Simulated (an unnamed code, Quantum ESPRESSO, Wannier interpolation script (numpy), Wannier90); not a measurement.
# 2H YF2 monolayer: intrinsic Hall effects, part 3 of 3

Aim: the intrinsic anomalous Hall and Nernst conductivities of 2H YF2 monolayer, and how far they are converged.

Quantum ESPRESSO and Wannier90; PBE, plane waves, spinors with spin–orbit coupling; Wannier interpolation.

So far. Step 4 (Self-consistent run): The run ends ferromagnetic, in the typed pattern.

## 10. Hall conductivity by postw90

Level of this step: PBE plane-wave DFT on spinors with spin-orbit coupling, PseudoDojo norm-conserving fully relativistic potentials; Wannier interpolation, rigid bands, intrinsic parts; majority spin along the axis (Wannier90).

postw90 sums the same curvature point by point at zero temperature, here on a coarse mesh as a check of size and sign.

Contents of w.win:

```
(the same file with)
berry = true
berry_task = ahc
berry_kmesh = 55 55 1
berry_curv_adpt_kmesh = 3
berry_curv_adpt_kmesh_thresh = 100
fermi_energy_min = -0.6362
fermi_energy_max = 1.3638
fermi_energy_step = 0.1
```

On the command line:

```sh
OMP_NUM_THREADS=1 mpirun -n 4 postw90.x w > ahc.out
```

The log of the run:

```text
[excerpt: banners, tables of k-points and intermediate centres left out]
                                    SYSTEM
                                    ------
                              Lattice Vectors (Ang)
                    a_1     3.408591   0.000000   0.000000
                    a_2    -1.704296   2.951927   0.000000
                    a_3     0.000000   0.000000  16.200000
                   Unit Cell Volume:     163.00298  (Ang^3)
                        Reciprocal-Space Vectors (Ang^-1)
                    b_1     1.843338   1.064252  -0.000000
                    b_2     0.000000   2.128503   0.000000
                    b_3     0.000000  -0.000000   0.387851
 *----------------------------------------------------------------------------*
 |   Site       Fractional Coordinate          Cartesian Coordinate (Ang)     |
 +----------------------------------------------------------------------------+
 | y    1   0.00000   0.00000   0.50000   |    0.00000   0.00000   8.10000    |
 | f    1   0.33333   0.66667   0.58031   |   -0.00000   1.96795   9.40098    |
 | f    2   0.33333   0.66667   0.41969   |   -0.00000   1.96795   6.79902    |
 *----------------------------------------------------------------------------*
 *-------------------------------- POSTW90 -----------------------------------*
 |  Number of Wannier Functions               :                28             |
 |  Number of electrons per state             :                 1             |
 |  Scissor shift applied to conduction bands :             0.000             |
 |  Number of valence bands                   :       not defined             |
 |  Fermi energy     :      21 steps from   -0.636 to    1.364 eV             |
 |  Output verbosity (1=low, 5=high)          :                 1             |
[... cut ...]
 ==========     0.1039    -0.1890  -183.0624
 Fermi energy (ev):    0.3638
  Points triggering refinement:    0( 0.00%)
 AHC (S/cm)       x          y          z
 ==========    -0.2385    -0.0679  -184.7355
 Fermi energy (ev):    0.4638
  Points triggering refinement:    0( 0.00%)
 AHC (S/cm)       x          y          z
 ==========     0.0429    -0.0931  -200.3118
 Fermi energy (ev):    0.5638
  Points triggering refinement:    0( 0.00%)
 AHC (S/cm)       x          y          z
 ==========    -0.0012    -0.1071  -217.2325
 Fermi energy (ev):    0.6638
  Points triggering refinement:    1( 0.03%)
 AHC (S/cm)       x          y          z
 ==========    -0.0741     0.0498  -210.1097
 Fermi energy (ev):    0.7638
  Points triggering refinement:    3( 0.10%)
 AHC (S/cm)       x          y          z
 ==========    -0.8737     0.2517  -229.3132
 Fermi energy (ev):    0.8638
  Points triggering refinement:    4( 0.13%)
 AHC (S/cm)       x          y          z
 ==========    -0.6540     0.4592  -293.9229
 Fermi energy (ev):    0.9638
  Points triggering refinement:    1( 0.03%)
 AHC (S/cm)       x          y          z
 ==========     1.0150    -0.6519  -239.1987
 Fermi energy (ev):    1.0638
  Points triggering refinement:    0( 0.00%)
 AHC (S/cm)       x          y          z
 ==========     1.6069    -0.7211  -231.3495
 Fermi energy (ev):    1.1638
  Points triggering refinement:    2( 0.07%)
 AHC (S/cm)       x          y          z
 ==========     1.0502    -0.9223  -217.9892
 Fermi energy (ev):    1.2638
  Points triggering refinement:    6( 0.20%)
 AHC (S/cm)       x          y          z
 ==========    -0.7540    -1.2691  -186.8882
 Fermi energy (ev):    1.3638
  Points triggering refinement:    6( 0.20%)
 AHC (S/cm)       x          y          z
 ==========    -0.2817     1.2750  -155.3309
 *===========================================================================*
 *===========================================================================*
 All done: postw90 exiting
```

T = 0 K, mesh [55, 55, 1]. Anomalous Hall conductivity, xy against shift of the Fermi energy, zero at the Fermi energy typed for the model:

```tsv
shift of the Fermi energy (eV)	anomalous Hall conductivity, xy (e²/h)
-1.000	-0.642
-0.900	-0.636
-0.800	-0.58
-0.700	-0.497
-0.600	-0.358
-0.500	-0.432
-0.400	-0.604
-0.300	-0.662
-0.200	-0.693
-0.100	-0.766
0.000	-0.772
0.100	-0.838
0.200	-0.908
0.300	-0.879
0.400	-0.959
0.500	-1.23
0.600	-1
0.700	-0.967
0.800	-0.912
0.900	-0.782
1.000	-0.649
```

The scan is centred on the Fermi energy typed for the model. At zero temperature and on this coarse mesh it is a rough check.

## 11. Berry-phase sums

The Berry curvature peaks sharply where spin–orbit coupling splits states near the Fermi energy, so the sum is repeated on finer meshes, and a temperature smooths the occupation step.

A script takes Wannier90's subspace and gauge as they are, with no iterations of its own, and reads the exact spin matrices. Pairs of states closer than 0.02 eV are damped in the spin and orbital sums (the key broadening serves the optics alone). Meshes are rounded to multiples of the Wannier mesh, and the results are averaged over the point group, which imposes its zeros and equalities. The cell holds 16.2 Å along the normal, vacuum included. Logs give S/cm of that cell; tables and results give the sheet's conductance, and components with a current or field along the normal have no meaning. The axis is that of the majority spin, which the programs print as a positive magnetization.

Contents of berry.in:

```
seed = w
model = wannier90
reduce_mesh = true
fermi_energy = 0.36384
temperature = 300
threads = 4
moments = 0.000 -0.000 0.262  0.000 -0.000 0.037  -0.000 0.000 0.037
meshes = 55 55 1  120 120 1  175 175 1
outer_window = -23.51 21.39
frozen_window = -23.51 3.55
broadening = 0.2
plane = -0.5 -0.5 -0.0  1 0 0  0 1 0
plane_points = 61
filled_bands = 17
```

On the command line:

```sh
python berry.py berry.in
```

The log of the run:

```text
Wannier interpolation of Berry-phase quantities

 bands 94, functions 28, k-points 25 (5 5 1), neighbours 8
 states in the outer window: 86 to 93; frozen: 22 to 26
 subspace: Omega_I = 32.2828 A^2 [...]; least singular value of the projections 5.45e-08; [...]; share on the trial orbitals 0.8614
 total spread 70.7500 A^2
   n      centre (A)                     spread (A^2)
   1    0.0063   -0.0039    8.1020     5.6042
   2    0.1678   -0.0971    8.0985     6.0127
   3    0.0001   -0.0001    8.1002     1.8873
   4    0.0008   -0.0005    8.0998     1.9399
   5   -0.1220    0.0852    8.0998     3.2928
   6   -0.0009    0.0314    8.1001     3.2845
[...]
sums are averaged over 12 operations of the point group (6 with time reversal)
 model ready after 1 s

 anomalous Hall conductivity at the Fermi level (S/cm)
   mesh            T = 0: yz          zx          xy    |  T: yz          zx          xy       seconds   points summed
   55   55    1          0.0         0.0      -222.9  |         0.0         0.0      -219.1       1.1      3025
  120  120    1          0.0         0.0      -216.5  |         0.0         0.0      -213.1       1.0      2725
  175  175    1          0.0         0.0      -212.0  |         0.0         0.0      -214.3       1.9      5550
 mesh 55 55 1: spin Hall z:xy x:yz y:zx      13.9      15.6      15.7; orbital     102.3      42.9      14.0; Nernst   0.000   0.000   0.088
 mesh 120 120 1: spin Hall z:xy x:yz y:zx       5.5      16.3      14.7; orbital     105.1      45.5      12.6; Nernst   0.000   0.000   0.088
 mesh 175 175 1: spin Hall z:xy x:yz y:zx       4.2      16.5      14.5; orbital     104.9      46.0      12.8; Nernst   0.000   0.000   0.086
 largest part removed by the averaging on the shifted mesh 55 55 1 (noise of model and mesh): ahc 0, shc 246, ohc 71

 at the Fermi level, T = 300 K: states below 17.142, density of states 0.045 /eV a cell
 anomalous Nernst conductivity yz zx xy (A/(m K)):     0.000     0.000     0.086
 plasma energies xx yy zz (eV):    5.452    5.452    0.000
 spin moment of the model (muB):    0.000    0.000    0.587
 orbital moment about the atoms (muB):   0.0000   0.0000  -0.0410
 spin Hall conductivity ((hbar/e) S/cm); rows current, columns field
   x         0.0        0.0        0.0
             0.0        0.0       16.5
             0.0      -14.5        0.0
   y         0.0        0.0      -16.5
             0.0        0.0        0.0
            14.5        0.0        0.0
   z         0.0        4.2        0.0
            -4.2        0.0        0.0
             0.0        0.0        0.0
 orbital (atom-centred) Hall conductivity ((hbar/e) S/cm); rows current, columns field
   x         0.0        0.0        0.0
             0.0        0.0       46.0
             0.0      -12.8        0.0
   y         0.0        0.0      -46.0
             0.0        0.0        0.0
            12.8        0.0        0.0
   z         0.0      104.9        0.0
          -104.9        0.0        0.0
             0.0        0.0        0.0
[...]
curvature map on 61 x 61 points: largest |Omega| x y z (A^2)        2.3        3.6       64.4

 hybrid Wannier centres of the lowest 17 bands of the model
   normal  place   least direct gap (eV)   Chern number
   b3      0.0          0.029                  1

 done after 7 s
```

Wall time 7.1 s (4 threads); peak memory 0.19 GiB; 18 s of CPU time.

The model misses the run's bands near the Fermi energy by more than 50 meV r.m.s. or 400 meV, so its sums are not taken as properties.

Numbers from this step:

| Property | Result |
| --- | --- |
| least singular value of the projections | 5.45e-8 |
| miss along the path near the Fermi energy, r.m.s. | 0.1601 eV |
| miss along the path near the Fermi energy, largest | 0.7772 eV |

## 12. Outcome

```yaml
hall_conductivities: none obtained
```

In words: No Hall value is taken from this chain: the model missed its limits, as told above.

[Logs and program files are shortened in this print: banners, set-up blocks, solver, clock and traceback lines can be left out without a mark of their own.]

[Logs are printed without paths, hosts, clocks, repeated set-up lines and the standing remarks that a program may print on its own settings, such as how far it seeks lower states.]

[Hosts, paths, dates, database ids (printed as entryN), source tags and the programs' standing remarks are cut or masked in the printed files.]

[Where a cell is said to come from a database of computed structures, the database is the Materials Project.]

[Lattice constants of own cells that a recipe calls measured were typed without a cited source.]

[This study's Quantum ESPRESSO runs used version 7.5.]
